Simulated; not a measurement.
# Transmission past a defect: (2,2) C nanotube, divacancy of C and C

What does the defect do to the conductance?

Program: an electronic-structure code. Level of theory: DFT PBE, plane waves, PAW; relaxation of a wire's period, in the first sound run; inputs show where later runs differ. Results are calculated unless marked as measured.

This is a report of a sequence of runs, with most program output left out.

## (1) Starting point

The cell holds 8 atoms: 8 C. Its edges and angles: a = 9.512 Å, b = 9.512 Å, c = 2.460 Å, α = 90.0°, β = 90.0°, γ = 90.0°. Vacuum lies along a and b. The structure's axis is c.

## (2) Relaxing the period

Band widths follow the bond lengths, so the wire is relaxed first. The atoms and the third cell vector are free; the box across stays fixed as vacuum. A Fermi-Dirac smearing is set since the result may be a metal. The pressure printed is a third of the stress's trace over the whole box, vacuum included; only the stress along the axis is relaxed.

input.yaml

```yaml
crystal:
  lattice:
    - [9.512, 0.0, 0.0]
    - [0.0, 9.512, 0.0]
    - [0.0, 0.0, 2.4595121467]
  atoms:
    - { symbol: C, position: [0.571278403, 0.623457807, 0.0] }
    - { symbol: C, position: [0.642556795, 0.500000012, 0.0] }
    - { symbol: C, position: [0.376542217, 0.571278403, 0.5] }
    - { symbol: C, position: [0.500000012, 0.642556795, 0.5] }
    - { symbol: C, position: [0.500000012, 0.35744323, 0.5] }
    - { symbol: C, position: [0.623457807, 0.428721621, 0.5] }
    - { symbol: C, position: [0.35744323, 0.500000012, 0.0] }
    - { symbol: C, position: [0.428721621, 0.376542217, 0.0] }
kpoints:
  mp_grid: { grid: [1, 1, 33] }
scf:
  occupations: { method: fermi_dirac, width: 0.05 }
hamiltonian:
  xc: pbe
relax:
  cell: { fix: [a, b, alpha, beta, gamma] }
  max_steps: 60
```

Started as:

```bash
$ dft run input.yaml --threads 8 --pin off --max-ram 16384MiB --backend cpu --events-out ev --progress --plain --runs-dir out
```

Run time: 23 s. Hardware: 8 threads of Arm Neoverse V2, shared host; peak memory 0.66 GiB; 2.7 min of CPU time.

Relaxation path (22 of 38):

```
step  energy less that of the first step (eV)  largest force component (eV/Å)  pressure (GPa)  volume (Å³)
   1                                   0.0000                          2.1842           11.26       222.53
   3                                  -0.9882                          0.2639            0.54       231.64
   5                                  -0.9963                          0.0970           -0.10       234.06
   6                                  -0.9991                          0.0163           -0.04       233.39
   8                                  -1.0000                          0.0105           -0.03       233.34
  10                                  -1.0008                          0.0352            0.09       233.18
  12                                  -1.0014                          0.0137           -0.03       233.44
  13                                  -1.0021                          0.0408           -0.18       233.45
  15                                  -1.0030                          0.0357           -0.14       233.33
  17                                  -1.0045                          0.0459           -0.18       233.32
  19                                  -1.0052                          0.0396            0.03       233.40
  20                                  -1.0057                          0.0581           -0.26       233.34
  22                                  -1.0062                          0.0125           -0.06       233.35
  24                                  -0.9949                          0.3431            0.77       232.59
  26                                  -1.0066                          0.0138           -0.05       233.33
  27                                  -1.0063                          0.0685           -0.28       233.31
  29                                  -1.0064                          0.0619           -0.28       233.45
  31                                  -1.0070                          0.0269           -0.14       233.40
  33                                  -1.0072                          0.0014           -0.04       233.37
 34*                                  -1.0249                          0.0071            0.08       233.37
  36                                  -1.0247                          0.0117            0.01       233.71
 38*                                  -1.0251                          0.0036           -0.01       233.65
```

Relaxation steps marked * repeat the geometry before them on a plane-wave basis chosen anew for their cell, so energy and pressure can jump there. Other such steps can lie between the rows shown. Relaxation steps 9, 11, 23, 24, 27, 29 were tried and not accepted.

Forces are held to the 8 operations that the run works with; a distortion that breaks them can't arise in this run.

```
cell as run  before  after  change
      c (Å)   2.460  2.582  +5.0 %
```

The atoms that moved most (Å, along periodic axes as changes of fractional coordinates times the final cell, across vacuum about the mean position):

```
atom      dx      dy     dz  length
  C3   0.394   0.494  0.000   0.632
  C1   0.494  -0.394  0.000   0.632
  C8  -0.494   0.394  0.000   0.632
  C6  -0.394  -0.494  0.000   0.632
  C4   0.600  -0.081  0.000   0.606
  C7   0.081   0.600  0.000   0.606
  C2  -0.081  -0.600  0.000   0.606
  C5  -0.600   0.081  0.000   0.606
```

This step gave:

* energy at zero smearing: -1998.9429 eV
* cell length along the wire: 2.582 Å

The cell's length comes to 2.582 Å with spin left out.

## (3) The perfect wire, box 9.5 × 9.5 Å

This step: DFT PBE, plane waves, PAW; channels and complex bands of a perfect wire.

At the relaxed period the Bloch states of the perfect wire are found at each energy: those that move forward count the open channels, and those that decay describe how a disturbance dies away inside the wire itself. An energy step of 0.05 eV is too coarse for the program's thermal average, and saves time.

input.yaml

```yaml
crystal:
  lattice:
    - [9.512, 0.0, 0.0]
    - [0.0, 9.512, 0.0]
    - [0.0, 0.0, 2.5823564504]
  atoms:
    - { symbol: C, position: [0.623207161, 0.582076958, 0.0] }
    - { symbol: C, position: [0.634051142, 0.436873265, 0.0] }
    - { symbol: C, position: [0.417923042, 0.623207161, 0.5] }
    - { symbol: C, position: [0.563126735, 0.634051142, 0.5] }
    - { symbol: C, position: [0.436873265, 0.365948858, 0.5] }
    - { symbol: C, position: [0.582076958, 0.376792839, 0.5] }
    - { symbol: C, position: [0.365948858, 0.563126735, 0.0] }
    - { symbol: C, position: [0.376792839, 0.417923042, 0.0] }
kpoints:
  mp_grid: { grid: [1, 1, 31] }
scf:
  occupations: { method: fermi_dirac, width: 0.05 }
hamiltonian:
  xc: pbe
output:
  transmission:
    e_range: [-1.5, 1.5]
    de: 0.05
    kmesh: [1, 1]
    reduced_basis: true
    leads: [[0, 0]]
basis:
  ecutwfc: "340 eV"
```

The job ended after 49 s (8 threads; peak memory 4.4 GiB).

Numbers from this step:

| Item | Value |
| --- | --- |
| energy at zero smearing | -1998.6583 eV |
| channels at the energy nearest the Fermi level, one spin | 2 |
| band gap | 0 eV |

Table of open channels of the lead, one spin by energy, zero at the Fermi level:

```
energy (eV)  open channels of the lead, one spin
      -1.50                                    1
      -1.40                                    1
      -1.35                                    1
      -1.25                                    1
      -1.20                                    1
      -1.10                                    1
      -1.00                                    1
      -0.95                                    1
      -0.85                                    1
      -0.75                                    1
      -0.70                                    1
      -0.60                                    1
      -0.55                                    1
      -0.45                                    1
      -0.35                                    1
      -0.30                                    2
      -0.20                                    2
      -0.10                                    2
      -0.05                                    2
       0.00                                    2
       0.05                                    2
       0.10                                    2
       0.20                                    2
       0.30                                    2
       0.35                                    2
       0.45                                    2
       0.55                                    2
       0.60                                    2
       0.70                                    2
       0.75                                    3
       0.85                                    3
       0.95                                    3
       1.00                                    3
       1.10                                    3
       1.20                                    3
       1.25                                    3
       1.35                                    3
       1.40                                    3
       1.50                                    3
```

The slowest values at each energy, most degenerate partners merged, listed up to 1.5 1/Å. Table of Im kz of the slowest decaying states by energy, zero at the Fermi level:

```
energy (eV)  decay 1 (Å⁻¹)  decay 2 (Å⁻¹)  decay 3 (Å⁻¹)  decay 4 (Å⁻¹)
      -1.50          0.184          0.285          0.306          0.411
      -1.35          0.207          0.296          0.300          0.413
      -1.20          0.220          0.220          0.283          0.314
      -1.05          0.225          0.269          0.327          0.417
      -0.90          0.224          0.251          0.338          0.418
      -0.75          0.217          0.227          0.349          0.419
      -0.60          0.196          0.203          0.359          0.419
      -0.45          0.147          0.183          0.368          0.419
      -0.30          0.154          0.376          0.419          0.672
      -0.15          0.109          0.383          0.419          0.624
       0.00         0.0658          0.390          0.418          0.570
       0.15          0.162          0.396          0.416          0.509
       0.30          0.214          0.401          0.415          0.439
       0.45          0.253          0.352          0.406          0.413
       0.60          0.233          0.286          0.410          0.410
       0.75          0.314          0.407          0.413          0.692
       0.90          0.339          0.404          0.415          0.692
       1.05          0.363          0.400          0.415          0.682
       1.20          0.385          0.395          0.411          0.626
       1.35          0.391          0.400          0.406          0.568
       1.50          0.368          0.385          0.426          0.515
```

At the computed energy nearest the Fermi level there are 2 channels a spin.

## (4) Relaxation of the scattering region

This step: DFT PBE, plane waves, PAW; relaxation of a junction in a wire, ends held.

System of this step: (2,2) C nanotube, divacancy of C and C. The cell holds 70 atoms: 70 C. Cell: a = 9.512 Å, b = 9.512 Å, c = 23.241 Å, α = 90.0°, β = 90.0°, γ = 90.0°. Regions: held atoms, 48 atoms (48 C); free atoms, 22 atoms (22 C). Vacuum lies along a and b. The structure's axis is c.

22 atoms at the defect are free to relax, while 48 stay where the perfect wire has them, so that the ends still repeat as a lead. The cutoff is set under the files' recommended one to save time.

input.yaml

```yaml
crystal:
  lattice:
    - [9.512, 0.0, 0.0]
    - [0.0, 9.512, 0.0]
    - [0.0, 0.0, 23.241208054]
  atoms:
    - { symbol: C, position: [0.623207161, 0.582076958, 0.0] }
    - { symbol: C, position: [0.634051142, 0.436873265, 0.0] }
    - { symbol: C, position: [0.417923042, 0.623207161, 0.055555556] }
    - { symbol: C, position: [0.563126735, 0.634051142, 0.055555556] }
    - { symbol: C, position: [0.436873265, 0.365948858, 0.055555556] }
    - { symbol: C, position: [0.582076958, 0.376792839, 0.055555556] }
    - { symbol: C, position: [0.365948858, 0.563126735, 0.0] }
    - { symbol: C, position: [0.376792839, 0.417923042, 0.0] }
[... 58 atom lines left out ...]
    - { symbol: C, position: [0.436873265, 0.365948858, 0.944444444] }
    - { symbol: C, position: [0.582076958, 0.376792839, 0.944444444] }
    - { symbol: C, position: [0.365948858, 0.563126735, 0.888888889] }
    - { symbol: C, position: [0.376792839, 0.417923042, 0.888888889] }
kpoints:
  mp_grid: { grid: [1, 1, 1] }
scf:
  occupations: { method: fermi_dirac, width: 0.1 }
hamiltonian:
  xc: pbe
relax:
  constraints:
    - { sites: [0, 1, 2, 3, 4, 5, 6, 7, 8, 9, 10, 11, 12, 13, 14, 15, 16, 17, 18, 19, 20, 21, 22, 23, 46, 47, 48, 49, 50, 51, 52, 53, 54, 55, 56, 57, 58, 59, 60, 61, 62, 63, 64, 65, 66, 67, 68, 69] }
  f_tol: 0.07
  max_steps: 30
basis:
  ecutwfc: "340 eV"
```

Wall time 25 s (8 threads); peak memory 1.3 GiB; 3 min of CPU time.

Step by step:

```
step  energy less that of the first step (eV)  largest force component (eV/Å)
   1                                   0.0000                          2.1983
   2                                  -0.9194                          1.6743
   3                                  -1.6139                          1.4177
   4                                  -2.0461                          1.1532
   5                                  -2.3259                          0.6080
   6                                  -2.1976                          0.9557
   7                                  -2.3619                          0.2197
   8                                  -2.3673                          0.1233
   9                                  -2.3680                          0.0428
```

Relaxation step 6 was tried and not accepted.

The atoms that moved most (Å):

```
atom      dx      dy      dz  length
 C33   0.242  -0.721  -0.012   0.760
 C34  -0.748   0.136   0.011   0.760
 C39   0.076  -0.172   0.177   0.258
 C28  -0.180   0.049  -0.176   0.257
 C36   0.149  -0.146  -0.062   0.217
 C37  -0.164   0.126   0.062   0.215
 C27  -0.141   0.092   0.040   0.173
 C40   0.110  -0.127  -0.040   0.173
```

Numbers from this step:

| Item | Value |
| --- | --- |
| energy at zero smearing | -17484.3918 eV |

The largest force component on a free atom ends at 0.043 eV/Å, under the limit of 0.07.  2 atoms of the wire itself, hydrogen apart, moved by over 0.45 Å, up to 0.76 Å.

[end of part 1 of 2]

[Logs are printed without paths, hosts, clocks, repeated set-up lines and the standing remarks that a program may print on its own settings, such as how far it seeks lower states.]

[Hosts, paths, dates, database ids (printed as entryN), source tags and the programs' standing remarks are cut or masked in the printed files.]
